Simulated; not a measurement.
Records of electronic-structure calculations.

```
! title: Slab bands of Au(111)-(√3×√3)R30°-Ge surface alloy
! method: plane-wave DFT, LDA, built-in PAW (and 2 further levels or steps)
! program: unnamed code
! settings of one run: cutoff 420 eV, 12×12×1 k-mesh, Fermi-Dirac occupations, smearing width 0.05 eV, surface Au(111)-(√3×√3)R30°-Ge surface alloy, PAW set soft 2
! cost: 5 runs, 2.5 h in all on 4 threads of Arm Neoverse V1, shared host (the runs of this entry)
! notes: The program’s warnings: xc potential rough in thin density. The in-plane lattice is held at a typed value, so part of the relaxation answers the strain against the functional’s own lattice constant. Image-potential states are missing at this level, since the potential falls off too fast in the vacuum.
! work function, upper face: 5.23 eV
! work function, lower face: 5.57 eV
! largest split over 2k that stays linear in k: 0.642 eV Å
CELL_PARAMETERS angstrom
4.99696 0.00000 0.00000
2.49848 4.32749 0.00000
0.00000 0.00000 28.02236
ATOMIC_POSITIONS crystal
Au 0.00000 0.33333 0.32117
Au 0.33333 0.66667 0.32117
Au 0.66667 0.00000 0.32117
Au 0.00000 0.00000 0.40523
Au 0.33333 0.33333 0.40523
Au 0.66667 0.66667 0.40523
Au 0.00152 0.66667 0.48738
Au 0.33181 0.00152 0.48738
Au 0.66667 0.33181 0.48738
Au 0.99704 0.33629 0.57003
Au 0.33629 0.66667 0.57003
Au 0.66667 0.99704 0.57003
Au 0.00000 0.00000 0.65327
Au 0.33333 0.33333 0.65327
Ge 0.66667 0.66667 0.65235
```

[Logs are printed without paths, hosts, clocks, repeated set-up lines and the standing remarks that a program may print on its own settings, such as how far it seeks lower states.]

[Hosts, paths, dates, database ids (printed as entryN), source tags and the programs' standing remarks are cut or masked in the printed files.]

[Maps of the electrostatic potential energy from the program leave out the sawtooth potential of an applied field or a dipole correction, so their vacuum need not be flat; planar profiles and work functions include it.]
